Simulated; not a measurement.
# How the smearing shapes the phonons of Ag-Zn stack of (100) layers, part 2 of 2

Wanted: frequencies of Ag-Zn stack of (100) layers solved wavevector by wavevector at several smearings. The first relaxation steps of the session are not shown, so no cell shown is the starting entry, unless a step says so.

DFT PBEsol, scalar-relativistic, plane waves, PAW.

So far. Step 4 (Wavevectors along a line: Fermi–Dirac smearing of 0.25 …): Against step 3 (now smearing width 0.25 eV), the free energy moves by -30.1 meV an atom.

## 5. Wavevectors along a line: Fermi–Dirac smearing of 0.04 eV

Each wavevector is solved by itself, so no interpolation smooths a dip of the branch.

input.yaml

```yaml
crystal:
  lattice:
    - [2.6712684085, 0.0, 0.0]
    - [0.0, 2.6712684085, 0.0]
    - [0.0, 0.0, 27.7257976725]
  atoms:
    - { symbol: Ag, position: [0.0, 0.0, 0.1968120886] }
    - { symbol: Zn, position: [0.5, 0.5, 0.2707272101] }
  periodic: [true, true, false]
kpoints:
  mp_grid: { grid: [20, 20, 1] }
hamiltonian:
  xc: pbesol
scf:
  occupations: { method: fermi_dirac, width: 0.04 }
output:
  eigenvalues: true
phonons:
  method: dfpt
  qpoints: [[0, 0, 0], [0.0, 0.25, 0.0], [0.0, 0.5, 0.0]]
```

Narrower smearing comes nearer the zero-temperature value but asks more of the mesh.

On the command line:

```sh
> dft run input.yaml --threads 4 --pin off --max-ram 8192MiB --backend cpu --events-out ev --progress --plain --runs-dir out
```

Numbers of over 12 decimals in the logs are rounded to 6 here.

Log:

```text
[...]
Crystal: 2 atoms, lattice volume = 197.842 Å³
Basis set: ecut = 420 eV, 3865 PW (Γ), exchange–correlation on 36×36×384 points (8 copies of the dense FFT grid, shifted against one another)
Bands: 20, of which v1, the nominal top of the filled ones, is band 16 counted from 1 (15 counted from 0)
Symmetry: 8 space group operations
k-points: 66 of 400
[...]
SCF iter   1: F=—  HF=-10802.176732 eV  |F-HF|=—  |Δ(HF+E_count)|=         —  Δρ=2.76e-3  dr2=1.66e-2  ethr=1.77e-3  ⟨swp⟩=14.5  Hψ=11640  notcnv=0
[...]
SCF iter  11: F=-10802.174583 eV  HF=-10802.174583 eV  |F-HF|=7.28e-11  |Δ(HF+E_count)|=  2.40e-10  Δρ=1.24e-8  dr2=2.98e-13  ethr=1.00e-12  ⟨swp⟩=13.8  Hψ=9996  notcnv=0
SCF 1 converged in 11 iterations: F = -10802.174583 eV  dr2 = 2.98e-13
[...]
SCF converged after 11 iterations
Free energy (F): -10802.174583 eV
[...]
Internal energy: -10802.170430 eV  (E = F + TS)
E sigma→0 (E₀):  -10802.172507 eV
Entropy (-TS):   -0.004153 eV (-2.076 meV/atom)
Fermi energy:    -4.383780 eV
[...]
--- Band table (eV; the first three rows and the last of 66) ---
  k-point 0: bands = [... 12 lower, -8.0414, -8.0414, -7.4357, -7.3535, -4.3187, -0.4484 (-0.4559°), 0.0481, 0.6847]
  k-point 1: bands = [... 12 lower, -8.1024, -8.0374, -7.4650, -7.3064, -4.2247, -0.3977 (-0.4051°), 0.1016, 0.7365]
  k-point 2: bands = [... 12 lower, -8.2608, -8.0258, -7.5491, -7.1716, -3.9582, -0.2458 (-0.2529°), 0.2621, 0.8918]
  k-point 65: bands = [... 12 lower, -8.0723, -6.5660, -2.0352, -2.0352, 0.0156, 2.3153, 2.3703, 2.3703]
  ° read free of the cell's end (the report's vacuum.weakly_bound_levels)
[...]
ASR residual: 3.118e-5 → 0.000e0 eV/Å²; symmetrization residual: 3.570e-5 eV/Å²
  ASR residual per site (eV/Å²): 2.36e-5 3.12e-5
  Γ frequencies (cm⁻¹): 0.00 0.00 0.00 75.26 75.26 121.51
[...]
--- Phonons (arbitrary-q DFPT): 3 explicit q-points ---
[...]
```

Elapsed: 3.4 min, on 4 threads of Arm Neoverse V2, shared host; peak memory 2 GiB; 13 min of CPU time.

Each wavevector solved by linear response. Table of frequency by |q| along the line:

```
|q| along the line (Å⁻¹)  mode 1 (cm⁻¹)  mode 2 (cm⁻¹)  mode 3 (cm⁻¹)  mode 4 (cm⁻¹)  mode 5 (cm⁻¹)  mode 6 (cm⁻¹)
                   0.000              0              0              0           75.3           75.3            122
                   0.588          -22.8           30.5           62.6           85.1            128            154
                   1.176          -26.8           25.2           35.7           85.1            170            206
```

Against step 3 (now smearing width 0.04 eV), the free energy moves by +5.2 meV an atom.

## 6. Phonons along a line: Methfessel–Paxton smearing of 0.2 eV

Each wavevector is solved by itself, so no interpolation smooths a dip of the branch.

input.yaml, as its differences from that of step 5:

```diff
@@ -14,3 +14,3 @@
 scf:
-  occupations: { method: fermi_dirac, width: 0.04 }
+  occupations: { method: methfessel_paxton, width: 0.2 }
 output:
```

Log:

```text
[...]
Crystal: 2 atoms, lattice volume = 197.842 Å³
Basis set: ecut = 420 eV, 3865 PW (Γ), exchange–correlation on 36×36×384 points (8 copies of the dense FFT grid, shifted against one another)
Bands: 20, of which v1, the nominal top of the filled ones, is band 16 counted from 1 (15 counted from 0)
Symmetry: 8 space group operations
k-points: 66 of 400
[...]
SCF iter   1: F=—  HF=-10802.174709 eV  |F-HF|=—  |Δ(HF+E_count)|=         —  Δρ=2.75e-3  dr2=1.66e-2  ethr=1.77e-3  ⟨swp⟩=12.6  Hψ=10860  notcnv=0
[...]
SCF iter  11: F=-10802.172602 eV  HF=-10802.172602 eV  |F-HF|=3.64e-11  |Δ(HF+E_count)|=  5.60e-10  S|Δr|=    0.00e0  Δρ=1.36e-8  dr2=4.87e-13  ethr=1.00e-12  ⟨swp⟩=15.2  Hψ=10552  notcnv=0
SCF 1 converged in 11 iterations: F = -10802.172602 eV  dr2 = 4.87e-13
[...]
SCF converged after 11 iterations
Stability not checked: this state was not tested for a lower state beside it, because cold or Methfessel-Paxton smearing, or corrected tetrahedra, fill the levels in a way that the test cannot read (fill_not_monotonic; see scf.lower_state_search)
Free energy (F): -10802.172602 eV
[...]
Internal energy: -10802.172455 eV  (E = F + TS)
E sigma→0 (E₀):  -10802.172565 eV
Entropy (-TS):   -0.000147 eV (-0.074 meV/atom)
Fermi energy:    -4.374332 eV
[...]
--- Band table (eV; the first three rows and the last of 66) ---
  k-point 0: bands = [... 12 lower, -8.0425, -8.0425, -7.4367, -7.3544, -4.3196, -0.4483 (-0.4557°), 0.0484, 0.6848]
  k-point 1: bands = [... 12 lower, -8.1035, -8.0385, -7.4660, -7.3073, -4.2255, -0.3976 (-0.4050°), 0.1019, 0.7366]
  k-point 2: bands = [... 12 lower, -8.2618, -8.0269, -7.5501, -7.1726, -3.9590, -0.2457 (-0.2528°), 0.2624, 0.8920]
  k-point 65: bands = [... 12 lower, -8.0735, -6.5671, -2.0374, -2.0374, 0.0134, 2.3130, 2.3690, 2.3690]
  ° read free of the cell's end (the report's vacuum.weakly_bound_levels)
[...]
ASR residual: 2.611e-5 → 0.000e0 eV/Å²; symmetrization residual: 3.402e-5 eV/Å²
  ASR residual per site (eV/Å²): 2.61e-5 2.61e-5
  Γ frequencies (cm⁻¹): 0.00 0.00 0.00 75.21 75.21 121.01
[...]
--- Phonons (arbitrary-q DFPT): 3 explicit q-points ---
[...]
```

Wall time 3.5 min (4 threads); peak memory 2 GiB; 14 min of CPU time.

Each wavevector solved by linear response. Table of frequency by |q| along the line:

```
|q| along the line (Å⁻¹)  mode 1 (cm⁻¹)  mode 2 (cm⁻¹)  mode 3 (cm⁻¹)  mode 4 (cm⁻¹)  mode 5 (cm⁻¹)  mode 6 (cm⁻¹)
                   0.000              0              0              0           75.2           75.2            121
                   0.588          -22.7           30.0           62.6           84.3            128            154
                   1.176          -26.7           24.1           35.4           84.7            170            206
```

Against step 3 (now occupations Methfessel-Paxton and smearing width 0.2 eV), the free energy moves by +6.2 meV an atom.

## 7. The lowest branch at each setting

Lowest frequency against |q| along the line:

```
|q| along the line (Å⁻¹)  fermi dirac 0.1 eV, k 20x20x1 (cm⁻¹)  fermi dirac 0.25 eV, k 20x20x1 (cm⁻¹)  fermi dirac 0.04 eV, k 20x20x1 (cm⁻¹)  methfessel paxton 0.2 eV, k 20x20x1 (cm⁻¹)
                   0.000                                     0                                      0                                      0                                           0
                   0.588                                 -23.2                                  -24.4                                  -22.8                                       -22.7
                   1.176                                 -27.3                                  -28.5                                  -26.8                                       -26.7
```

## 8. Outcome

```json
{
 "phonon run of the rows without a label of their own": "PBEsol, k 20×20×1",
 "lowest branch at the last solved point, Fermi–Dirac 0.1 eV": "-27.3 cm⁻¹ at |q| = 1.18 Å⁻¹",
 "lowest branch at the last solved point, Fermi–Dirac 0.25 eV": "-28.5 cm⁻¹ at |q| = 1.18 Å⁻¹",
 "lowest branch at the last solved point, Fermi–Dirac 0.04 eV": "-26.8 cm⁻¹ at |q| = 1.18 Å⁻¹",
 "lowest branch at the last solved point, Methfessel–Paxton 0.2 eV": "-26.7 cm⁻¹ at |q| = 1.18 Å⁻¹"
}
```

In words: No branch softens by more than 4 % of the top frequency as the smearing narrows, so no anomaly that hangs on the smearing shows at these points. The line holds 3 wavevectors, so a narrow dip between them would be missed. Between Fermi–Dirac 0.25 eV and Fermi–Dirac 0.04 eV the largest change, with modes counted by rank of frequency, is in mode 2 at |q| = 1.18 Å⁻¹, from 33.1 to 25.2 cm⁻¹. Where branches cross, a count by rank can hide a softening. At the narrowest width the k mesh may not resolve the Fermi surface, so part of the change can be mesh noise. The structure was built by hand as an ordered model, and its stability against other phases was not tested.

[Logs are printed without paths, hosts, clocks, repeated set-up lines and the standing remarks that a program may print on its own settings, such as how far it seeks lower states.]

[Hosts, paths, dates, database ids (printed as entryN), source tags and the programs' standing remarks are cut or masked in the printed files.]
